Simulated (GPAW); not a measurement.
# Calculated records

**C/Cu(100): simulated STM images**

The cell holds 5 atoms: 4 Cu and 1 C. Its edges and angles: a = 2.553 Å, b = 2.553 Å, c = 21.495 Å, α = 90.0°, β = 90.0°, γ = 90.0°. Vacuum lies along c.

* method: GPAW, PAW setups; slab in vacuum (and 1 further level or step)
* program: GPAW 26.7.0
* settings of one run: mode pw, cutoff 500 eV, PBE, k mesh (12, 12), fermi-dirac smearing, smearing width 0.1 eV, nbands 160, dipole on, probe 4.8 Å, height 4 Å, STM (-1, 1) V
* cost: 2 runs, 23 min in all on 1 thread of Arm Neoverse V1, shared host (the runs of this entry)
* notes: The images are of Tersoff-Hamann type: an s-wave tip, no tip-sample forces, heights closer than in a microscope. The in-plane lattice was kept as typed, which isn’t the functional’s own and leaves some strain; spin-orbit coupling and temperature are left out.
* work function, upper and lower face: 6.796 and 4.552 eV
* dipole along the normal: -0.0808 e Å
* corrugation at -1 V: 0.0373 Å
* corrugation at 1 V: 0.123 Å as printed, 0.099 Å or less without short-wave noise

At 1 V GPAW's map carries short-wave noise, which can't be real at this height: without waves under 1.5 Å it spans 0.099 Å against 0.12 Å printed. The reading below uses the filtered value, which may still be too high. The corrugation at constant current is largest at 1 V, where the tip height varies by 0.099 Å over the cell. Negative sample bias images filled states, positive bias empty ones.

[Hosts, paths, dates, database ids (printed as entryN), source tags and the programs' standing remarks are cut or masked in the printed files.]
